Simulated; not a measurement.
# InSe/InSe (GaSe type bilayer): band gap by G0W0 on PBEsol, part 3 of 3

How far does one-shot GW move the PBEsol gap of InSe/InSe (GaSe type bilayer)?

PBEsol, then G0W0 on it, plane waves, PAW. Known limits of the many-body steps: finite bands, screening cutoff and k mesh; no spin-orbit coupling in G0W0; d shells not analysed.

So far. Step 3 (The PBEsol band structure): Over mesh and path the gap is 1.125 eV, from k = (0.067, 0.067, 0.000) to k = Γ. The least direct gap found is 1.231 eV, at k = Γ. On the 6×6×1 mesh alone the same run gives 1.175 eV, so that mesh misses an edge of PBEsol: 1.175 − 1.125 = +0.050 eV. Step 4 (One-shot GW): Over 6 of 7 irreducible mesh points the G0W0 gap is 2.086 eV, direct, at k = Γ. The PBEsol gap of this run on the mesh is 1.175 eV.

### 5. Spin-orbit coupling in PBEsol

This run has two-component orbitals with spin-orbit coupling.

This step: DFT, PBEsol with spin-orbit coupling, plane waves, PAW; PAW set soft_1.

The input, input.yaml:

```yaml
crystal:
  lattice:
    - [3.9571502013, 0.0, 0.0]
    - [-1.9785751006, 3.4269926009, 0.0]
    - [0.0, 0.0, 50.1]
  atoms:
    - { symbol: In, position: [0.3333333333, 0.6666666667, 0.446724869] }
    - { symbol: In, position: [0.3333333333, 0.6666666667, 0.3917908252] }
    - { symbol: Se, position: [0.6666666667, 0.3333333333, 0.472484368] }
    - { symbol: Se, position: [0.6666666667, 0.3333333333, 0.3659191446] }
    - { symbol: In, position: [0.6666666667, 0.3333333333, 0.6082105793] }
    - { symbol: In, position: [0.6666666667, 0.3333333333, 0.553272518] }
    - { symbol: Se, position: [0.0, 0.0, 0.6340808554] }
    - { symbol: Se, position: [0.0, 0.0, 0.5274798219] }
  periodic: [true, true, false]
kpoints:
  mp_grid: { grid: [6, 6, 1] }
  band_path:
    path:
      - [0.0, 0.0, 0.0]
      - [0.5, 0.0, 0.0]
      - [0.3333333333, 0.3333333333, 0.0]
      - [0.0666666667, 0.0666666667, 0.0]
    npoints: 1
hamiltonian:
  xc: pbesol
  pseudopotentials: { kind: paw_fr, paw: { folder: soft_1 }, xc_functional: pbe }
scf:
  occupations: { method: fermi_dirac, width: 0.02 }
  n_extra_bands: 12
magnetization:
  noncollinear: true
  spin_orbit: true
output:
  eigenvalues: true
  forces: true
  stress: true
```

Run with:

```bash
$ dft run input.yaml --threads 2 --pin off --max-ram 92160MiB --backend cuda --events-out ev --progress --plain --runs-dir out --devices 1 --max-vram 13GiB
```

Numbers of over 12 decimals in the logs are rounded to 6 here.

Output:

```text
[...]
GPUs: using 1 of 1 available (devices: 1).
[...]
non-collinear run that drives no moment, with spin-orbit: no starting moment large enough to seed its density (crystal.atoms[].spin), no starting occupations that ask for one, no magnetisation constraint and no magnetic field, so the semilocal B_xc is pinned to zero
[...]
GPU FFT provider: cuFFT
GPU libraries: cuBLAS 13.8.2, cuFFT 12.4.0, cuSOLVER 12.3.4
Crystal: 8 atoms, lattice volume = 679.412 Å³
Basis set: ecut = 420 eV, 13463 PW (Γ), exchange–correlation on 54×54×720 points (8 copies of the dense FFT grid, shifted against one another)
Bands: 128, of which v1, the nominal top of the filled ones, is band 116 counted from 1 (115 counted from 0)
Symmetry: 6 space group operations + 6 with time reversal
[...]
k-points: 7 of 36 (time reversal used)
Projection manifold: j_resolved (fully-relativistic pseudo-atomic orbitals)
[...]
GPU buffer pool allocated for 262440 grid points (all kernels)
[...]
SCF iter   1: F=—  HF=-43811.520782 eV  |F-HF|=—  |Δ(HF+E_count)|=         —  Δρ=1.67e-2  dr2=3.34e0  dr2_m=0.00e0 (ungated)  ethr=2.89e-3  |M|=0.00e0 ∫|m|=0.00e0 μB  |m|>n=0.0e0 m-floor=0.0e0 τ_xc=0.0e0  β_m=0.30  ⟨swp⟩=1.0  Hψ=6341  notcnv=0
[...]
spin=Noncollinear: Resta preconditioning applied to the charge; magnetization (m_x, m_y, m_z) channels mix plain (no charge-response kernel on spin).
[...]
site 3: m = (+0.0000, +0.0000, +0.0000) μB, |m| = 0.0000 μB  (R = 1.08 Å)
  site 4: m = (+0.0000, +0.0000, +0.0000) μB, |m| = 0.0000 μB  (R = 1.08 Å)
  site 5: m = (+0.0000, +0.0000, +0.0000) μB, |m| = 0.0000 μB  (R = 1.08 Å)
  site 6: m = (+0.0000, +0.0000, +0.0000) μB, |m| = 0.0000 μB  (R = 1.08 Å)
  site 7: m = (+0.0000, +0.0000, +0.0000) μB, |m| = 0.0000 μB  (R = 1.08 Å)
Free energy (F): -43810.634666 eV
[...]
Internal energy: -43810.634666 eV  (E = F + TS)
E sigma→0 (E₀):  -43810.634666 eV
Fermi energy:    -5.021673 eV
[...]
--- Forces (eV/Å), atoms counted from 1 ---
  atom   1  In    -0.00000000     0.00000000    -0.03578039
  atom   2  In    -0.00000000    -0.00000000    -0.04676612
  atom   3  Se     0.00000000    -0.00000000    -0.00893916
  atom   4  Se    -0.00000000    -0.00000000    -0.05874310
  atom   5  In    -0.00000000    -0.00000000     0.04713914
  atom   6  In    -0.00000000    -0.00000000     0.03856311
  atom   7  Se     0.00000000     0.00000000     0.05862820
  atom   8  Se    -0.00000000     0.00000000     0.00585191
  max |Σ_I F_I| component: 4.64e-5 eV/Å
--- 2D stress c σ (N/m, compression-positive) ---
        2.366750       0.000000       0.000000
        0.000000       2.366750       0.000000
        0.000000       0.000000       0.000000
  P = ½ c Tr σ = 2.3668 N/m
--- Band table (eV; the first three rows and the last of 7) ---
  k-point 0: bands = [... 112 lower, -6.1185, -6.1185, -5.6508, -5.6508, -4.4584, -4.4584, -3.6673, -3.6673, ... 8 higher]
  k-point 1: bands = [... 112 lower, -6.1839, -6.1827, -5.6252, -5.6184, -3.3765, -3.3758, -3.1200, -3.1138, ... 8 higher]
  k-point 2: bands = [... 112 lower, -6.4782, -6.4670, -6.2775, -6.2692, -3.7222, -3.7155, -3.4731, -3.4691, ... 8 higher]
  k-point 6: bands = [... 112 lower, -7.1974, -7.1022, -6.9483, -6.8919, -3.6605, -3.6264, -3.5265, -3.5122, ... 8 higher]
[key lines of the parts left out:]
SCF converged after 12 iterations
Magnetization: |M| = 0.0000 μB,  M = (+0.0000, +0.0000, +0.0000) μB
```

It took 12 s on 1 × NVIDIA H100 80GB HBM3 (shared by 6 runs) with 2 threads of AMD EPYC 7R13 (Zen 3), shared host; peak memory 1.4 GiB; 16 s of CPU time.

Numbers from this step:

```yaml
gap: 1.105 eV
valence_top_at: k = (0.067, 0.067, 0.000)
conduction_bottom_at: Γ
least_direct_gap: 1.192 eV
cell_height: 50.10 Å
thickness_between_outer_atoms: 13.43 Å
ionisation_potential_top_face: 5.557 eV
electron_affinity_top_face: 4.452 eV
```

Over mesh and listed points the gap is 1.105 eV, from k = (0.067, 0.067, 0.000) to k = Γ. The least direct gap found is 1.192 eV, at k = Γ. On the 6×6×1 mesh alone the same run gives 1.160 eV, so that mesh misses an edge of PBEsol+SOC: 1.160 − 1.105 = +0.055 eV. PBEsol+SOC against PBEsol: 1.105 − 1.125 = −0.020 eV, with the same mesh, set of files (read in its fully relativistic form for the spin-orbit run) and cutoff, and both edges at the same k points. The spin-orbit run sees mesh and listed points alone, so its gap is an upper bound: the coupling can move an edge off these points, the more so as this crystal has no centre of inversion, and the change over the zone, its sign included where it is small, is not known.

### 6. The runs together

Each gap is the least one over the points named; times are wall times on shared hosts, not benchmarks. A G0W0 time includes the run's own self-consistent start. Runs with listed points see these and the mesh alone, so an edge that moves elsewhere is missed. Rows marked * are further runs, not shown as steps, whose inputs differ from the G0W0 step on the same start in the columns given; solver thresholds can differ too.

```tsv
level	mesh	files, cutoff	bands summed, screening	points	gap (eV)	valence top	conduction bottom	least direct gap (eV)	time
PBEsol	6×6×1	soft_1 PAW, 420 eV	-	mesh and path	1.125	(0.067, 0.067, 0.000)	Γ	1.231	13 s
PBEsol+SOC	6×6×1	soft_1 PAW, 420 eV	-	mesh and listed points	1.105	(0.067, 0.067, 0.000)	Γ	1.192	12 s
G0W0@PBEsol*	6×6×1	soft_1 PAW, 420 eV	508, 44 eV	6 of 7 irreducible mesh points	2.051	(0.000, 0.167, 0.000)	Γ	2.069	75 s
G0W0@PBEsol	6×6×1	soft_1 PAW, 420 eV	1161, 80 eV	6 of 7 irreducible mesh points	2.086	Γ	Γ	2.086	2.2 min
```

### 7. Outcome

```
PBEsol gap over mesh and path                       : 1.125 eV, from k = (0.067, 0.067, 0.000) to k = Γ
G0W0@PBEsol gap over 6 of 7 irreducible mesh points : 2.086 eV, direct, at k = Γ
PBEsol+SOC gap over mesh and listed points          : 1.105 eV
GW settings                                         : 6×6×1 mesh, 1103 empty bands, screening to 80 eV, PAW set soft_1 files
known limits                                        : finite bands, screening cutoff and k mesh; no spin-orbit coupling in G0W0; d shells not analysed
```

**Reading.** Over 6 of 7 irreducible mesh points the G0W0 gap is 2.086 eV, direct, at k = Γ. The PBEsol gap of this run on the mesh is 1.175 eV. Other states bound it: the two that bound the G0W0 gap lie 1.231 eV apart in PBEsol, so state for state the correction is 2.086 − 1.231 = +0.855 eV, while gap against gap it is 2.086 − 1.175 = +0.911 eV. The valence state moves by −6.108 − (−5.699) = −0.409 eV and the conduction state by −4.021 − (−4.468) = +0.447 eV, on the run's own scale; how far single levels stand from their limit in bands is not shown. Over mesh and path, PBEsol puts the valence top at k = (0.067, 0.067, 0.000), where no G0W0 correction was computed. The G0W0 gap over the whole zone is therefore not known from this run; at its settings it can only be equal to or under the 2.086 eV found, and no correction is carried over from another point. For the start itself the gap is 1.125 eV over mesh and path and 1.175 eV on the mesh of the G0W0 run. From 508 bands and 44 eV to 1161 bands and 80 eV the gap moves by 2.086 − 2.051 = +0.035 eV; bands and screening cutoff rise together, so their parts are not told apart. The states that bound the gap change along the series, so no limit is drawn and it is not known. PBEsol+SOC against PBEsol: 1.105 − 1.125 = −0.020 eV, with the same mesh, set of files (read in its fully relativistic form for the spin-orbit run) and cutoff, and both edges at the same k points. The spin-orbit run sees mesh and listed points alone, so its gap is an upper bound: the coupling can move an edge off these points, the more so as this crystal has no centre of inversion, and the change over the zone, its sign included where it is small, is not known. What spin-orbit coupling does to the G0W0 levels was not computed, so no sum with the G0W0 gap is formed. For the G0W0 step: the program's warnings for this run: eigensolver not converged. The G0W0 runs are scalar-relativistic. One-shot GW is known to converge slowly in bands for compounds with shallow d shells. The cell holds In; the filling of the d shell and its place against the gap were not analysed here. No pair of G0W0 runs that differ in the mesh alone is shown (6×6×1 is a supercell whose nearest images lie 24 Å apart), so the error from the mesh is not known here. G0W0 is shown with one set of atomic data (soft_1 PAW), so the error from the files is not known here.

[Paths, hosts, dates, memory and timing lines, banners, echoed tables and standing remarks are left out of the program output.]

[Logs are printed without paths, hosts, clocks, repeated set-up lines and the standing remarks that a program may print on its own settings, such as how far it seeks lower states.]

[Runs of the session that timed out or met a known fault of the program may be left out.]

[Cells called generated may have been cut or substituted from an entry of the Crystallography Open Database or the Materials Project.]

[Hosts, paths, dates, database ids (printed as entryN), source tags and the programs' standing remarks are cut or masked in the printed files.]
